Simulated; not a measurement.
# Cu(111) / 1 layer Ru(0001) / Cu(111): resistance against film thickness, part 2 of 2

Aim: what a thin film of another metal adds to the resistance, first Cu(111) / 1 layer Ru(0001) / Cu(111).

unnamed code; plane-wave DFT, PBE, PAW files; ballistic transport by layer matching (Landauer), zero bias; PAW set soft_1 (the session's first sound run).

So far. Step 5 (With 7 layers, k-mesh 17×17×1, film layers 7): The conductance of the junction is 6.5e14 S/m², 0.67 % over the 6.5e14 S/m² of the last finished run, within the error estimates, leads' steps apart, of 5.6 and 5 %.

## (6) With 9 layers, k-mesh 17×17×1, film layers 9

The stack now holds 9 film layers; the k-mesh follows the cell, and the energies span -0.27 to 0.27 eV.

System of this step: Cu(111) / 9 layers Ru(0001) / Cu(111). The cell holds 17 atoms: 8 Cu and 9 Ru. Cell: a = 2.556 Å, b = 2.556 Å, c = 38.287 Å, α = 90.0°, β = 90.0°, γ = 120.0°. It derives from Cu and Ru. Regions: lead, 8 atoms (8 Cu); films, 9 atoms (9 Ru). The structure is stacked along c, and the current runs across the ab planes.

Contents of input.yaml:

```yaml
crystal:
  lattice:
    - [2.5561627297, 0.0, 0.0]
    - [-1.2780813649, 2.2137018601, 0.0]
    - [0.0, 0.0, 38.2873209556]
  atoms:
    - { symbol: Cu, position: [0.0, 0.0, 0.0272557348] }
    - { symbol: Cu, position: [0.3333333333, 0.6666666667, 0.0817672043] }
    - { symbol: Cu, position: [0.6666666667, 0.3333333333, 0.1362786738] }
    - { symbol: Cu, position: [0.0, 0.0, 0.1907901433] }
    - { symbol: Ru, position: [0.3333333333, 0.6666666667, 0.2493741138] }
    - { symbol: Ru, position: [0.6666666667, 0.3333333333, 0.3120305854] }
    - { symbol: Ru, position: [0.3333333333, 0.6666666667, 0.3746870569] }
    - { symbol: Ru, position: [0.6666666667, 0.3333333333, 0.4373435285] }
    - { symbol: Ru, position: [0.3333333333, 0.6666666667, 0.5] }
    - { symbol: Ru, position: [0.6666666667, 0.3333333333, 0.5626564715] }
    - { symbol: Ru, position: [0.3333333333, 0.6666666667, 0.6253129431] }
    - { symbol: Ru, position: [0.6666666667, 0.3333333333, 0.6879694146] }
    - { symbol: Ru, position: [0.3333333333, 0.6666666667, 0.7506258862] }
    - { symbol: Cu, position: [0.6666666667, 0.3333333333, 0.8092098567] }
    - { symbol: Cu, position: [0.0, 0.0, 0.8637213262] }
    - { symbol: Cu, position: [0.3333333333, 0.6666666667, 0.9182327957] }
    - { symbol: Cu, position: [0.6666666667, 0.3333333333, 0.9727442652] }
kpoints:
  mp_grid: { grid: [17, 17, 1] }
hamiltonian:
  xc: pbe
  pseudopotentials: { kind: paw, paw: { folder: soft_1 } }
scf:
  occupations: { method: fermi_dirac, width: 0.1 }
output:
  transmission:
    leads: [[0, 1]]
    kmesh: [32, 32]
    e_range: [-0.27, 0.27]
    de: 0.036
  write_potential: true
  write_density: true
  volumetric_format: npy
```

Command:

```console
> dft run input.yaml --threads 4 --pin off --max-ram 15360MiB --backend cpu --events-out ev --progress --plain --runs-dir out
```

Elapsed: 2 min, on 4 threads of Arm Neoverse V1, shared host; peak memory 1.6 GiB; 7.5 min of CPU time.

Numbers from this step:

```yaml
free_energy: -105906.4105 eV
energy_at_zero_smearing: -105906.1902 eV
fermi_energy: 20.31 eV
step_of_the_lead_s_potential: 5.3 meV
conductance_of_the_junction: 6.30e14 S/m²
junction_conductance_per_cell: 0.4603 G₀
estimated_errors_of_the_junction_s_conductance: 0.1, 0, 6, 6, 0.2 % (energy step, band edges, k-mesh, leads' steps, distance from neutral)
area_resistance_that_the_stack_adds_contact_term_taken_off_spin_by_spin: 0.6618 fΩ m²
```

Per spin. Table of transmission, zone mean by energy, zero at the Fermi level:

```tsv
energy (eV)	transmission, zone mean
-0.270	0.454
-0.234	0.484
-0.198	0.477
-0.162	0.478
-0.126	0.464
-0.090	0.484
-0.054	0.462
-0.018	0.451
0.018	0.464
0.054	0.475
0.090	0.470
0.126	0.485
0.162	0.488
0.198	0.520
0.234	0.542
0.270	0.576
```

The conductance of the junction is 6.3e14 S/m², 3.5 % under the 6.5e14 S/m² of the last finished run, within the error estimates, leads' steps apart, of 5 and 6 %.

## (7) The ladder

Times are for 4 threads of Arm Neoverse V1, shared host. Results by setting:

```tsv
no.	film layers	area resistance that the stack adds (contact term taken off, spin by spin) (fΩ m²)	conductance of the junction (S/m²)	time	memory (GiB)
1	1	0.3346	7.94e14	75 s	0.87
2	3	0.3694	7.73e14	77 s	1.1
3	5	0.6170	6.49e14	72 s	1.1
4	7	0.6069	6.53e14	93 s	1.3
5	9	0.6618	6.30e14	2 min	1.6
```

## (8) With 3 layers

The run is repeated with changed settings as a check of sensitivity.

This step: plane-wave DFT, PBE, PAW files; ballistic transport by layer matching (Landauer), zero bias; changed: output.transmission.temperature = 600.0; PAW set soft_1.

System of this step: Cu(111) / 3 layers Ru(0001) / Cu(111). The cell holds 11 atoms: 8 Cu and 3 Ru. Its edges and angles: a = 2.556 Å, b = 2.556 Å, c = 23.894 Å, α = 90.0°, β = 90.0°, γ = 120.0°. It derives from Cu and Ru. Regions: lead, 8 atoms (8 Cu); films, 3 atoms (3 Ru). The structure is stacked along c, and the current runs across the ab planes.

Contents of input.yaml:

```yaml
crystal:
  lattice:
    - [2.5561627297, 0.0, 0.0]
    - [-1.2780813649, 2.2137018601, 0.0]
    - [0.0, 0.0, 23.8936303404]
  atoms:
    - { symbol: Cu, position: [0.0, 0.0, 0.0436747807] }
    - { symbol: Cu, position: [0.3333333333, 0.6666666667, 0.131024342] }
    - { symbol: Cu, position: [0.6666666667, 0.3333333333, 0.2183739034] }
    - { symbol: Cu, position: [0.0, 0.0, 0.3057234647] }
    - { symbol: Ru, position: [0.3333333333, 0.6666666667, 0.3995988302] }
    - { symbol: Ru, position: [0.6666666667, 0.3333333333, 0.5] }
    - { symbol: Ru, position: [0.3333333333, 0.6666666667, 0.6004011698] }
    - { symbol: Cu, position: [0.6666666667, 0.3333333333, 0.6942765353] }
    - { symbol: Cu, position: [0.0, 0.0, 0.7816260966] }
    - { symbol: Cu, position: [0.3333333333, 0.6666666667, 0.868975658] }
    - { symbol: Cu, position: [0.6666666667, 0.3333333333, 0.9563252193] }
kpoints:
  mp_grid: { grid: [17, 17, 2] }
hamiltonian:
  xc: pbe
  pseudopotentials: { kind: paw, paw: { folder: soft_1 } }
scf:
  occupations: { method: fermi_dirac, width: 0.1 }
output:
  transmission:
    leads: [[0, 1]]
    kmesh: [32, 32]
    e_range: [-0.27, 0.27]
    de: 0.036
    temperature: 600.0
  write_potential: true
  write_density: true
  volumetric_format: npy
```

The job ended after 73 s (4 threads; peak memory 1.1 GiB; 4.7 min of CPU time).

Numbers from this step:

```
free energy                  : -70636.2653 eV
energy at zero smearing      : -70636.1570 eV
Fermi energy                 : 18.46 eV
step of the lead's potential : 6.3 meV
```

Per spin. Table of transmission, zone mean by energy, zero at the Fermi level:

```tsv
energy (eV)	transmission, zone mean
-0.270	0.523
-0.234	0.518
-0.198	0.506
-0.162	0.519
-0.126	0.513
-0.090	0.530
-0.054	0.560
-0.018	0.572
0.018	0.566
0.054	0.567
0.090	0.548
0.126	0.555
0.162	0.534
0.198	0.543
0.234	0.551
0.270	0.542
```

With these settings the solved energies don't cover or resolve the Fermi function, so the program prints no conductance.

## (9) What came out

```yaml
area_resistance_1_layer: 0.335 fΩ m²
area_resistance_3_layers: 0.369 fΩ m²
area_resistance_5_layers: 0.617 fΩ m²
area_resistance_7_layers: 0.607 fΩ m²
area_resistance_9_layers: 0.662 fΩ m²
```

In words: The stack adds 0.33 fΩ m² with 1 layer and 0.66 fΩ m² with 9. From 3 to 9 layers it grows by 79 %; nothing scatters inside a perfect film, so this is no ohmic growth, and the error estimates, with the leads' steps, cover part of it. Atoms sit on ideal sites and aren't relaxed. Ru(0001) is compressed by 5.5 % in plane to fit Cu(111).

[Logs are printed without paths, hosts, clocks, repeated set-up lines and the standing remarks that a program may print on its own settings, such as how far it seeks lower states.]

[Hosts, paths, dates, database ids (printed as entryN), source tags and the programs' standing remarks are cut or masked in the printed files.]
